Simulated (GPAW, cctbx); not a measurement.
## Sc2Al3Fe: deformation density and structure factors from DFT

Question: by how much does bonding change the X-ray structure factors of Sc2Al3Fe, and what does a routine refinement make of it?

The start was made by putting kin elements into a known structure type; the compound need not exist, or be stable, in this form. All numbers below are calculated.

## Step 1: Find the equilibrium geometry

The density hangs on the geometry, so cell and atoms are relaxed first, with the symmetry held. The cutoff is set higher than for the density because stress converges slowly with plane waves.

Settings: GPAW 26.7.0, PBE, 570 eV, 5×5×5 k-points, Fermi–Dirac width 0.1 eV, spin-polarised, BFGS to 0.03 eV/Å.

```text
cell
1.0
    -2.599500000    4.502466075    0.000000000
    -5.199000000    0.000000000    0.000000000
    -2.599500000    1.500822025    4.315000000
Fe Sc Al
1 2 3
Direct
0.500000000 0.500000000 0.500000000
0.126900002 0.126900002 0.619299994
0.873099998 0.873099998 0.380700006
0.500000000 0.500000000 0.000000000
0.000000000 0.500000000 0.000000000
0.500000000 0.000000000 0.000000000
```

```console
$ OMP_NUM_THREADS=1 mpirun -n 4 gpaw python run.py > gpaw.log
```

```text
BFGS:    0      -32.301788        0.394585
BFGS:    1      -32.308228        0.374220
BFGS:    2      -32.379545        0.168935
BFGS:    3      -32.380442        0.153523
BFGS:    4      -32.384593        0.064425
BFGS:    5      -32.385434        0.039896
BFGS:    6      -32.385629        0.027657
cell  5.3147 5.3147 5.1946  59.23 59.23 60.00
volume 102.530 A^3, largest force 0.028 eV/A, largest stress 0.20 GPa
```

After 6 steps the volume has changed by +1.5 % and the energy by -0.084 eV; the largest stress left is 0.20 GPa. It took 3.9 min on 4 cores of Arm Neoverse V1 (shared host), peak memory 1.2 GiB.

Relaxed structure: R-3m (no. 166), a = 5.3147 Å, b = 5.3147 Å, c = 12.5744 Å, α = 90.00°, β = 90.00°, γ = 120.00°.

| atom | mult. | x | y | z |
| --- | --- | --- | --- | --- |
| Fe1 | 3 | 1/3 | 2/3 | 1/6 |
| Sc1 | 6 | 1/3 | 2/3 | 0.5397 |
| Al1 | 9 | 1/2 | 1/2 | 0 |

## Step 2: The all-electron density

X-rays see the whole electron density, so the PAW density is rebuilt with its core regions. Subtracting spherical free atoms from the same code cancels the cores and leaves the deformation density Δρ, the part due to bonding.

Settings: PBE, 450 eV, 6×6×6 k-points, Fermi–Dirac width 0.1 eV, spin-polarised; primitive cell of 6 atoms.

```console
$ OMP_NUM_THREADS=1 mpirun -n 4 gpaw python run.py > gpaw.log
```

```text
|iter:   1|       0s |  -33.186505 | +0.56 |       |  +3.0149|
|iter:   2|       3s |  -32.446186 | -0.78 | -0.83 |  +2.9290|
|iter:   3|       6s |  -32.305969 | -1.78 | -1.04 |  +2.8706|
...
|iter:  16|      44s |  -32.251576c| -5.15 | -3.88 |  +1.4847|
|iter:  17|      47s |  -32.251581c| -6.35 | -4.34c|  +1.4844|
|iter:  18|      49s |  -32.251583c| -7.48c| -4.59c|  +1.4844|
```

```text
grid (54, 54, 54)  electrons 107.000  moved by bonding 0.937 e
deformation density beyond 0.5 A of the nuclei: max 0.161, min -0.152 e/A^3
atom        x       y       z   Voronoi charge  moment
Fe1    0.5000  0.5000  0.5000     -0.233       1.80
Sc2    0.8730  0.8730  0.8730      0.157      -0.07
Sc3    0.1270  0.1270  0.1270      0.157      -0.07
Al4    0.5000  0.0000  0.5000     -0.027      -0.01
Al5    0.5000  0.5000  0.0000     -0.027      -0.01
Al6    0.0000  0.5000  0.5000     -0.027      -0.01
mean inner potential of superposed free atoms 19.637 V
total magnetic moment 1.484 muB
```

Deformation density in a plane through the shortest contact of the Fe atom at the origin, in 0.01 e/Å³ (clipped at ±99); x from -1.6 to 4.2 Å, y from 2.4 down to -2.4 Å:

```text
 -2  -2  -1   1   1  -2  -5   .   .  -5   0   2   1  -1  -2  -1
 -1  -1   0   2   2  -1  -5   .   .  -5   0   2   1  -1  -2  -1
  0   0   1   2   3   2  -2  -4  -4  -2   2   2   2   1   0   1
  2   2   2   2   2   2   2   1   1   2   2   1   1   2   2   2
  2   3   1   1  -1  -1   2   3   3   1  -3  -4  -2   1   3   2
  1   2  -1   4   .   2   2   2   2  -3  -5   .  -5  -1   3   1
  0   2  -1   .   .   .  -2   2   2  -4   .   .   .  -2   2   1
  1   3   2   6   .   9  -1   2   2  -2  -5   .  -5  -1   3   2
  2   3   2   0  -2   1   1   2   3   0  -3  -4  -2   1   3   3
  1   1   2   2   2   2   2   2   2   2   1   1   2   2   1   1
 -4  -5  -3   1   3   3   1   1   0   1   2   2   1  -3  -5  -4
 -4   .  -4  -2   2   2   0  -1  -2   0   1   2  -2  -5   .   .
  .   .   .  -4   1   2   0  -2  -2  -1   1   2  -2  -5   .   .
```

Atoms in or within 0.15 Å of the plane: Fe (0.0, 0.0), Al (2.6, 0.0), Al (-1.2, -2.3), Al (4.0, -2.3), Al (1.2, 2.3) Å. Dots mark points within about 0.45 Å of a nucleus; large values next to them are atomic features.

Fe gains most (-0.23 e) and Sc loses most (+0.16 e), as electronegativity suggests. Along the shortest contact from the Fe atom at the map's origin, Fe–Al at 2.60 Å, Δρ is +0.02 e/Å³ at the midpoint: little piles up between the atoms. At the midpoints of other shortest contacts it is +0.02 (Al–Al, 2.66 Å), +0.01 (Sc–Al, 3.01 Å), +0.01 (Fe–Sc, 3.11 Å) and -0.01 (Sc–Sc, 3.19 Å) e/Å³. Point values carry grid noise of about 0.01 e/Å³. The cell's moment is 1.48 μB; the largest inside an atomic sphere is 1.80 μB. The run needed 18 iterations, 60 s.

## Step 3: Structure factors

The Fourier components of Δρ, added to those of the free atoms, give the static X-ray structure factors; the Mott–Bethe relation turns them into the Fourier components V of the potential that fast electrons feel.

```text
static structure factors of the conventional cell: F in electrons, V (Mott-Bethe) in volts
   h  k  l      d  |F| table  |F| free   |F| DFT   change   |V| free  |V| DFT  change %
   1  0  1  4.3222    27.257    27.300    28.095    0.795     0.478    0.257    -46.3
   0  0  3  4.1915    49.839    49.753    50.185    0.432     0.942    0.829    -12.0
   1  0 -2  3.7138    33.442    33.375    33.774    0.399     0.513    0.431    -16.0
   1  1  0  2.6573   126.218   125.787   125.576   -0.211     4.126    4.148      0.5
   1  0  4  2.5959    58.899    58.963    58.282   -0.681     2.800    2.868      2.4
   2  0 -1  2.2637    82.552    82.735    82.126   -0.609     3.379    3.425      1.4
   1  1  3  2.2443   147.978   147.553   146.986   -0.567     4.639    4.681      0.9
   1  0 -5  2.2069   140.839   140.422   139.906   -0.516     4.353    4.390      0.9
   2  0  2  2.1611   133.177   132.840   131.910   -0.930     4.108    4.173      1.6
   0  0  6  2.0957   139.984   139.610   138.482   -1.128     4.239    4.313      1.7
   2  0 -4  1.8569    48.042    47.696    46.914   -0.782     1.103    1.143      3.6
   2  1  1  1.7232    22.018    21.718    21.536   -0.182     0.323    0.331      2.5
   2  0  5  1.6978    29.230    29.108    29.278    0.170     0.657    0.649     -1.1
   2  1 -2  1.6766    24.862    24.660    24.744    0.083     0.470    0.466     -0.7
```

The largest X-ray change is -1.13 e on 006, 0.8 % of |F|. For electrons V goes as (Z − F)/g², so a change of F counts against Z − F, which is small at low angle and wherever the atoms' terms cancel: |V| of 101 moves by -46.3 % (0.48 to 0.26 V) against +2.9 % in |F|. The tabulated Hartree–Fock atoms differ from the free DFT atoms by up to 0.43 e, so the choice of reference atom matters too.

## Step 4: Refining ordinary atoms against data with bonding

Routine crystallography fits spherical atoms. To see the bias, intensities are simulated from tabulated atoms plus the DFT change ΔF, so that bonding alone can misfit (6656 reflections of the full sphere, merged to the counts below, to 0.4 Å, 1 % proportional noise plus counting noise, assumed isotropic U as listed, Δρ smeared by the mean U) and refined with cctbx over different ranges.

| range | data | R1 | GooF | U Fe1 (true 0.0089) | U Sc1 (true 0.0096) | U Al1 (true 0.0111) | largest shift (Å) | Δρ max, min (e/Å³) |
| --- | --- | --- | --- | --- | --- | --- | --- | --- |
| all data | 655 | 0.0054 | 1.08 | 0.0089 | 0.0096 | 0.0111 | 0.0001 | 0.25, -0.21 |
| low resolution, d > 0.84 | 84 | 0.0042 | 1.67 | 0.0088 | 0.0096 | 0.0109 | 0.0001 | 0.08, -0.07 |
| high order, d < 0.75 | 542 | 0.0061 | 0.94 | 0.0089 | 0.0096 | 0.0111 | 0.0001 | 0.21, -0.21 |
| occupancies free, d > 0.7 | 139 | 0.0040 | 1.42 | 0.0090 | 0.0096 | 0.0108 | 0.0001 | 0.10, -0.07 |

With all data GooF is 1.08, diluted by the many high-angle data; the misfit shows at low resolution; the top residual peak lies 1.60 Å from Al and 1.60 Å from Al, between them. No U is off by more than 3 s.u. at low resolution. With Fe1 held at 1 and the scale free, the other occupancies refine to Sc1 0.997(0.001) and Al1 0.996(0.002), on sites that are all full: they absorb part of the misfit, and only ratios to the fixed site mean anything.

## Step 5: Answer

Bonding moves 0.94 e in the primitive cell of Sc2Al3Fe and changes the structure factors of the conventional cell in the table above by at most 1.13 e (006, 0.8 %), and among reflections above 2 % of the strongest by up to 2.9 % (101). The shortest bond, Fe–Al, has Δρ = +0.02 e/Å³ at its midpoint. With all data GooF is 1.08, diluted by the many high-angle data. Limits: static density, frozen cores, no spin–orbit coupling; a ferromagnetic start is the only order tried, and the real ground state may be antiferromagnetic or insulating.

[Outputs are excerpts: Python notices, other lines and further rows are left out; steps that failed or that the build refused (PBEsol, TPSS) are not shown.]

[Logs are printed without paths, hosts, clocks, repeated set-up lines and the standing remarks that a program may print on its own settings, such as how far it seeks lower states.]
